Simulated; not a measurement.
# Mo2N monolayer: phonon inputs changed, part 2 of 2

Wanted: the effect of changed and faulty phonon settings on Mo2N monolayer.

DFT LDA, scalar-relativistic, plane waves, PAW; PAW set soft_1.

So far, highest frequency on the path or at a solved wavevector (cm⁻¹): step 3 (the dispersion) 640.

## 5. Test: a typed displacement of 0.08 Å

The change under test: a typed displacement of 0.08 Å. A short step drowns in force noise and a long one picks up anharmonic terms. Against the base run the input also has finite displacements, to which this key belongs, in place of linear response, in a 2×2×1 supercell.

This step: DFT LDA, scalar-relativistic, plane waves, PAW; PAW set soft_1.

Contents of input.yaml:

```yaml
crystal:
  lattice:
    - [2.7603216515, 0.0, 0.0]
    - [-1.3801608257, 2.3905086728, 0.0]
    - [0.0, 0.0, 28.6]
  atoms:
    - { symbol: "N", position: [0.0, 0.0, 0.3496503497] }
    - { symbol: Mo, position: [0.3333333333, 0.6666666667, 0.3974762439] }
    - { symbol: Mo, position: [0.6666666667, 0.3333333333, 0.3018244554] }
  periodic: [true, true, false]
kpoints:
  mp_grid: { grid: [18, 18, 1] }
hamiltonian:
  xc: lda
  pseudopotentials: { kind: paw, paw: { folder: soft_1 }, xc_functional: pbe }
scf:
  occupations: { method: methfessel_paxton, width: 0.2 }
output:
  eigenvalues: true
phonons:
  method: fd
  supercell: [2, 2, 1]
  temperatures: { t_max: 1000, t_step: 50 }
  qpath:
    path:
      - [0.0, 0.0, 0.0]
      - [0.5, 0.0, 0.0]
      - [0.33333333, 0.33333333, 0.0]
      - [0.0, 0.0, 0.0]
    npoints: 10
  amplitude: 0.08
```

Started as:

```console
$ dft run input.yaml --threads 4 --pin off --max-ram 16384MiB --backend cpu --events-out ev --progress --plain --runs-dir out
```

Numbers of over 12 decimals in the logs are rounded to 6 here.

Output:

```text
[...]
Crystal: 12 atoms, lattice volume = 754.877 Å³
Basis set: ecut = 420 eV, 14789 PW (Γ)
Bands: 84, of which v1, the nominal top of the filled ones, is band 66 counted from 1 (65 counted from 0)
Symmetry: 48 space group operations
k-points: 12 of 81
[...]
SCF iter   1: F=—  HF=-40230.484554 eV  |F-HF|=—  |Δ(HF+E_count)|=         —  Δρ=2.73e-7  dr2=4.97e-10  ethr=7.58e-12  ⟨swp⟩=3.2  Hψ=2595  notcnv=0
[...]
SCF iter   2: F=-40230.484554 eV  HF=-40230.484554 eV  |F-HF|=2.26e-10  |Δ(HF+E_count)|=  5.82e-11  S|Δr|=    0.00e0  Δρ=1.66e-7  dr2=3.19e-10  ethr=1.00e-12  ⟨swp⟩=8.2  Hψ=5001  notcnv=0
SCF 1 converged in 2 iterations: F = -40230.484554 eV  dr2 = 3.19e-10
[...]
Symmetry: 2 space group operations
k-points: 25 of 81 (time reversal used)
iter 1 solved again at ethr=3.43e-5 eV; its pass at ethr=3.10e-3 eV (dr2=4.53e-2 eV) is discarded
[...]
SCF iter  10: F=-40230.453589 eV  HF=-40230.453589 eV  |F-HF|=5.09e-11  |Δ(HF+E_count)|=  3.71e-10  S|Δr|=    0.00e0  Δρ=5.16e-8  dr2=3.22e-11  ethr=1.00e-12  ⟨swp⟩=7.9  Hψ=9970  notcnv=0
SCF 2 converged in 10 iterations: F = -40230.453589 eV  dr2 = 3.22e-11
[...]
Symmetry: 6 space group operations
k-points: 12 of 81 (time reversal used)
[...]
SCF iter  10: F=-40230.431128 eV  HF=-40230.431128 eV  |F-HF|=2.91e-11  |Δ(HF+E_count)|=   2.58e-9  S|Δr|=    0.00e0  Δρ=9.53e-8  dr2=9.12e-11  ethr=1.00e-12  ⟨swp⟩=5.7  Hψ=6064  notcnv=0
SCF 3 converged in 10 iterations: F = -40230.431128 eV  dr2 = 9.12e-11
[...]
SCF iter   9: F=-40230.431129 eV  HF=-40230.431129 eV  |F-HF|=1.46e-10  |Δ(HF+E_count)|=  1.31e-10  S|Δr|=    0.00e0  Δρ=2.58e-8  dr2=8.14e-12  ethr=1.00e-12  ⟨swp⟩=7.0  Hψ=3845  notcnv=0
SCF 4 converged in 9 iterations: F = -40230.431129 eV  dr2 = 8.14e-12
[...]
SCF iter  10: F=-40230.447131 eV  HF=-40230.447131 eV  |F-HF|=8.73e-11  |Δ(HF+E_count)|=  5.75e-10  S|Δr|=    0.00e0  Δρ=7.39e-8  dr2=5.38e-11  ethr=1.00e-12  ⟨swp⟩=8.6  Hψ=11198  notcnv=0
SCF 5 converged in 10 iterations: F = -40230.447131 eV  dr2 = 5.38e-11
[...]
SCF iter   1: F=—  HF=-40230.437388 eV  |F-HF|=—  |Δ(HF+E_count)|=         —  Δρ=9.04e-4  dr2=1.14e-2  ethr=5.42e-6  ⟨swp⟩=4.6  Hψ=12537  notcnv=0  defer=66
eigensolver tolerance schedule calibrated: the retry pair's looser diagonalisation under-reported the residual by θ = 0.37 (0.13/decade); ethr = c·dr2/N_el runs at the constant in force after the calibration composes with the one it found (an armed cap, an earlier calibration), c = 5.5e-2
[...]
SCF iter   2: F=—  HF=-40230.436810 eV  |F-HF|=—  |Δ(HF+E_count)|=   5.77e-4  S|Δr|=    0.00e0  Δρ=1.73e-4  dr2=2.92e-4  ethr=4.74e-6  ⟨swp⟩=3.6  Hψ=3385  notcnv=0  defer=66
[...]
SCF iter   9: F=-40230.437609 eV  HF=-40230.437609 eV  |F-HF|=1.53e-10  |Δ(HF+E_count)|=  9.68e-10  S|Δr|=    0.00e0  Δρ=6.35e-8  dr2=5.68e-11  ethr=1.00e-12  ⟨swp⟩=8.1  Hψ=10691  notcnv=0
SCF 6 converged in 9 iterations: F = -40230.437609 eV  dr2 = 5.68e-11
[...]
SCF converged after 2 iterations
[...]
Free energy (F): -40230.484554 eV
[...]
Internal energy: -40230.480737 eV  (E = F + TS)
E sigma→0 (E₀):  -40230.483599 eV
Entropy (-TS):   -0.003816 eV (-0.318 meV/atom)
Fermi energy:    -5.360903 eV
[...]
--- Forces (eV/Å), atoms counted from 1 ---
  atom   1  N     -0.00000000     0.00000000    -0.00000000
  atom   2  Mo     0.00000000     0.00000000    -0.00001759
  atom   3  Mo    -0.00000000    -0.00000000     0.00001759
  atom   4  N      0.00000000     0.00000000    -0.00000000
  atom   5  Mo    -0.00000000     0.00000000    -0.00001759
  atom   6  Mo     0.00000000    -0.00000000     0.00001759
  atom   7  N      0.00000000    -0.00000000     0.00000000
  atom   8  Mo     0.00000000     0.00000000    -0.00001759
  atom   9  Mo     0.00000000    -0.00000000     0.00001759
  atom  10  N      0.00000000    -0.00000000     0.00000000
  atom  11  Mo     0.00000000     0.00000000    -0.00001759
  atom  12  Mo     0.00000000    -0.00000000     0.00001759
  max |Σ_I F_I| component: 1.04e-17 eV/Å
--- Band table (eV; the first three rows and the last of 12) ---
  k-point 0: bands = [... 62 lower, -5.7546, -4.9571, -4.9571, -4.9571, -4.9139, -4.9139, -4.4423, -4.4423, ... 14 higher]
  k-point 1: bands = [... 62 lower, -5.8209, -5.2625, -5.2625, -5.1625, -5.0300, -5.0144, -4.3698, -4.3308, ... 14 higher]
  k-point 2: bands = [... 62 lower, -5.7653, -5.7653, -5.7403, -5.6911, -5.1121, -5.1044, -4.5484, -4.5484, ... 14 higher]
  k-point 11: bands = [... 62 lower, -6.5754, -6.5754, -5.8786, -5.8786, -5.8786, -5.0554, -5.0554, -5.0554, ... 14 higher]
--- Phonons: 5 displaced members + reference (amplitude 0.08 Å, Σ member SCF iterations 48) ---
  symmetry images taken by loose's conditions (phonons.symmetry_images: auto; settled by the asymmetry read); asymmetry of the core-correction force 1.5e-6 eV/Å at the most on a site, 1.1e-5 eV/Å summed over every site of the supercell
  ASR residual: 1.482e-1 → 0.000e0 eV/Å²; symmetrization residual: 5.029e-2 eV/Å²
  largest component of a force at the reference: 1.8e-5 eV/Å
  ASR residual per site (eV/Å²): 1.48e-1 7.42e-2 7.42e-2
  Γ frequencies (cm⁻¹): 0.00 0.00 0.00 134.66 134.66 188.53 300.89 300.89 641.51
[...]
zero-point energy: 0.150420 eV/cell   skipped modes (ω ≤ 0): 3   left out of the sums: 4.93e-4 of the cell's modes: C_V's classical limit lies that fraction below 3 k_B per atom; for a crystal, a wire or a layer, F and S can be off by more, and a phonons.interpolated_qmesh denser along its periods is the remedy for the sampling
```

Wall time 2.7 min (4 threads of Arm Neoverse V2, shared host); peak memory 2.4 GiB; 11 min of CPU time.

This step gave:

```yaml
atoms_in_the_supercell: 12
sum_rule_residual_before_enforcement: 0.1482 eV/Å²
lowest_frequency_on_the_path: 0 cm⁻¹
highest_frequency_on_the_path_or_at_a_solved_wavevector: 641.5 cm⁻¹
mean_frequency: 269.7 cm⁻¹
highest_optical_mode_at_the_zone_centre_no_lo_to_term: 641.5 cm⁻¹
lowest_optical_zone_centre_mode: 134.7 cm⁻¹
```

Patterns of degenerate modes are one choice out of their space. The modes at Γ (shares of kinetic energy by element, %):

| mode | frequency (cm⁻¹) | symmetry | N % | Mo % |
| --- | --- | --- | --- | --- |
| 1 | 0.0 | acoustic | 7 | 93 |
| 2 | 0.0 | acoustic | 7 | 93 |
| 3 | 0.0 | acoustic | 7 | 93 |
| 4 | 134.7 | Eg | 0 | 100 |
| 5 | 134.7 | Eg | 0 | 100 |
| 6 | 188.5 | A1g | 0 | 100 |
| 7 | 300.9 | Eu | 93 | 7 |
| 8 | 300.9 | Eu | 93 | 7 |
| 9 | 641.5 | A2u | 93 | 7 |

With finite displacements and a typed displacement of 0.08 Å in place of linear response, the modes at Γ move by up to 4.7 cm⁻¹.

## 6. Test: coarser exchange-correlation grid

The change under test: coarser exchange-correlation grid. A coarse grid for exchange and correlation breaks translation symmetry slightly, which shows in the acoustic modes. Against the base run the input also has a 2×2×1 q mesh.

Changes to input.yaml since step 5:

```diff
@@ -20,4 +20,4 @@
 phonons:
-  method: fd
-  supercell: [2, 2, 1]
+  method: dfpt
+  qmesh: [2, 2, 1]
   temperatures: { t_max: 1000, t_step: 50 }
@@ -30,2 +30,3 @@
     npoints: 10
-  amplitude: 0.08
+basis:
+  xc_grid: 1
```

Output:

```text
[...]
Crystal: 3 atoms, lattice volume = 188.719 Å³
Basis set: ecut = 420 eV, 3677 PW (Γ)
Bands: 21, of which v1, the nominal top of the filled ones, is band 17 counted from 1 (16 counted from 0)
Symmetry: 12 space group operations
k-points: 37 of 324 (irreducible under 6 space group operations, time reversal used)
[...]
SCF iter   1: F=—  HF=-10061.407602 eV  |F-HF|=—  |Δ(HF+E_count)|=         —  Δρ=7.78e-2  dr2=1.52e1  ethr=3.10e-3  ⟨swp⟩=11.6  Hψ=6524  notcnv=0
[...]
SCF iter  12: F=-10057.621138 eV  HF=-10057.621138 eV  |F-HF|=1.82e-12  |Δ(HF+E_count)|=  1.82e-12  S|Δr|=    0.00e0  Δρ=4.46e-8  dr2=2.83e-12  ethr=1.00e-12  ⟨swp⟩=25.6  Hψ=8823  notcnv=0
SCF 1 converged in 12 iterations: F = -10057.621138 eV  dr2 = 2.83e-12
[...]
SCF converged after 12 iterations
[...]
Free energy (F): -10057.621138 eV
[...]
Internal energy: -10057.620184 eV  (E = F + TS)
E sigma→0 (E₀):  -10057.620900 eV
Entropy (-TS):   -0.000954 eV (-0.318 meV/atom)
Fermi energy:    -5.360900 eV
[...]
--- Band table (eV; the first three rows and the last of 37) ---
  k-point 0: bands = [... 13 lower, -6.6852, -6.6852, -6.4625, -6.3768, -5.7546, -4.9139, -4.9139, -4.4423, ... 4 higher]
  k-point 1: bands = [... 13 lower, -6.9734, -6.5778, -6.4044, -6.3874, -5.8209, -5.0300, -5.0144, -4.3102, ... 4 higher]
  k-point 2: bands = [... 13 lower, -7.4664, -6.6631, -6.3220, -6.2606, -5.7403, -5.1121, -5.1044, -4.1121, ... 4 higher]
  k-point 36: bands = [... 13 lower, -7.0069, -7.0069, -6.7045, -4.5617, -4.5617, -3.4548, -3.4548, -2.3072, ... 4 higher]
  ° read free of the cell's end (the report's vacuum.weakly_bound_levels)
[...]
ASR residual: 7.821e-3 → 0.000e0 eV/Å²; symmetrization residual: 1.881e-4 eV/Å²
[...]
ASR residual per site (eV/Å²): 4.13e-3 3.21e-3 7.82e-3
  Γ frequencies (cm⁻¹): 0.00 0.00 0.00 134.47 134.47 188.31 296.16 296.16 640.11
--- Phonons (arbitrary-q DFPT): 2 irreducible q on the 2×2×1 mesh ---
[...]
interpolated dispersion: 31 rows × 9 modes
[...]
```

Run time: 2 min. Hardware: 4 threads; peak memory 1.1 GiB.

This step gave:

```yaml
sum_rule_residual_before_enforcement: 0.007821 eV/Å²
highest_frequency_on_the_path_or_at_a_solved_wavevector: 640.1 cm⁻¹
mean_frequency: 269.1 cm⁻¹
highest_optical_mode_at_the_zone_centre_no_lo_to_term: 640.1 cm⁻¹
lowest_optical_zone_centre_mode: 134.5 cm⁻¹
lowest_mode_on_the_q_mesh_acoustic_modes_at_gamma_apart: 64.14 cm⁻¹
edges_of_the_widest_gap_between_branches_on_path_and_mesh: 256.2, 296.2 cm⁻¹
```

Frequencies (cm⁻¹) solved at each irreducible wavevector; negative means imaginary. Frequencies by wavevector, by row:

| q in reciprocal lattice units | star | mode 1 | mode 2 | mode 3 | mode 4 | mode 5 | mode 6 | mode 7 | mode 8 | mode 9 |
| --- | --- | --- | --- | --- | --- | --- | --- | --- | --- | --- |
| 0 0 0 | 1 | 0 | 0 | 0 | 134.5 | 134.5 | 188.3 | 296.2 | 296.2 | 640.1 |
| 0 -0.5 0 | 3 | 64.1 | 146.9 | 173.3 | 206.2 | 208.6 | 256.2 | 385.8 | 526.8 | 615.7 |

Patterns of degenerate modes are one choice out of their space. Modes at Γ, with each element's share of the kinetic energy:

| mode | frequency (cm⁻¹) | symmetry | N % | Mo % |
| --- | --- | --- | --- | --- |
| 1 | 0.0 | acoustic | 7 | 93 |
| 2 | 0.0 | acoustic | 7 | 93 |
| 3 | 0.0 | acoustic | 7 | 93 |
| 4 | 134.5 | Eg | 0 | 100 |
| 5 | 134.5 | Eg | 0 | 100 |
| 6 | 188.3 | A1g | 0 | 100 |
| 7 | 296.2 | Eu | 93 | 7 |
| 8 | 296.2 | Eu | 93 | 7 |
| 9 | 640.1 | A2u | 93 | 7 |

With coarser exchange-correlation grid the modes at Γ move by less than 0.1 cm⁻¹.

## 7. What came out

- highest optical mode at the zone centre (no LO-TO term), base: 640 cm⁻¹
- lowest optical zone-centre mode, base: 134 cm⁻¹
- highest optical mode at the zone centre (no LO-TO term), a typed displacement of 0.08 Å: 642 cm⁻¹
- lowest optical zone-centre mode, a typed displacement of 0.08 Å: 135 cm⁻¹
- highest optical mode at the zone centre (no LO-TO term), coarser exchange-correlation grid: 640 cm⁻¹
- lowest optical zone-centre mode, coarser exchange-correlation grid: 134 cm⁻¹

**Reading.** Of the tests that ran, the largest move (4.7 cm⁻¹) comes with a typed displacement of 0.08 Å. With a supercell key the run was refused at the start: a supercell asked of linear response. With finite displacements and a typed displacement of 0.08 Å in place of linear response, the modes at Γ move by up to 4.7 cm⁻¹. With coarser exchange-correlation grid the modes at Γ move by less than 0.1 cm⁻¹. With no gap, or one that is small against the smearing, the frequencies hang on the k mesh and the smearing, most of all near Kohn anomalies. The phonon runs are without spin polarisation, although the cell has an odd electron count. In a sheet or slab the interpolated bending branch near Γ is rough, since the rotational sum rule isn't imposed. The PAW files were made for PBE and serve the other functionals too. A phonon run warned that its eigensolver left some bands unconverged in a pass. The starting cell was built on a prototype and not taken from a measurement. These are harmonic frequencies at zero temperature: anharmonic shifts, linewidths and thermal expansion are left out.

[Logs are printed without paths, hosts, clocks, repeated set-up lines and the standing remarks that a program may print on its own settings, such as how far it seeks lower states.]

[Hosts, paths, dates, database ids (printed as entryN), source tags and the programs' standing remarks are cut or masked in the printed files.]
